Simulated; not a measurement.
Records of electronic-structure calculations.

### Lattice dynamics of (CaO)1(YN)3 [001] superlattice, started as rocksalt type

It takes space group P4/mmm (No. 123, tetragonal). Conventional cell: a = 3.421 Å, b = 3.421 Å, c = 9.686 Å, α = 90.00°, β = 90.00°, γ = 90.00°. Nearest to Ca lie 4 O at 2.42 Å and 2 N at 2.44 Å. N has 5 Y at 2.40 to 2.42 Å and 1 Ca at 2.44 Å nearest. Nearest to N lie 6 Y at 2.42 Å. O has 4 Ca at 2.42 Å and 2 Y at 2.42 Å nearest. Nearest to Y lie 5 N at 2.42 Å and 1 O at 2.42 Å. Nearest to Y lie 6 N at 2.40 to 2.42 Å. Farther neighbours and most contacts between anions are not listed.

- method: DFT PBEsol, scalar-relativistic, plane waves, PAW
- program: unnamed code
- settings of one run: cutoff 420 eV, 12×12×4 k-mesh, fixed occupations
- cost: 1 run, 2.2 min in all on 8 threads of Intel Xeon Platinum 8488C (Sapphire Rapids), shared host (the runs of this entry)
- notes: The structure was built from a prototype and need not be the compound’s stable phase. The program’s warnings: field response mesh resolution. With the field response the log warns that the k mesh is coarse for the force constants too, so the frequencies may not be converged. In this run the field response is not settled by the k meshes in reach, so its dielectric tensor, Born charges and longitudinal modes are rough. The starting cell was built on a prototype and not taken from a measurement, so the phase need not exist. With the macroscopic field of the longitudinal modes the top of the zone-centre spectrum lies at 545 cm⁻¹, against 530 cm⁻¹ without it. These are harmonic frequencies at zero temperature: anharmonic shifts, linewidths and thermal expansion are left out.
- space group (within 0.01 Å): P4/mmm
- volume per atom: 14.2 Å³
- gap on the k-mesh: 0.290 eV
- highest optical mode at the zone centre (no LO-TO term): 530 cm⁻¹
- top of the zone-centre spectrum with the field: 545 cm⁻¹
- lowest optical zone-centre mode: 121 cm⁻¹
- mean high-frequency dielectric constant: 9.87
- mean static dielectric constant: 68.0
- largest Born charge (third of the trace): 4.39 e
- imaginary modes at Γ (the only wavevector solved): none

The structure is stable against zone-centre distortions, since no mode there is imaginary; other wavevectors were not solved, so zone-boundary instabilities are untested. Without the field, the optical modes at Γ span 121 to 530 cm⁻¹.

[Hosts, paths, dates, database ids (printed as entryN), source tags and the programs' standing remarks are cut or masked in the printed files.]
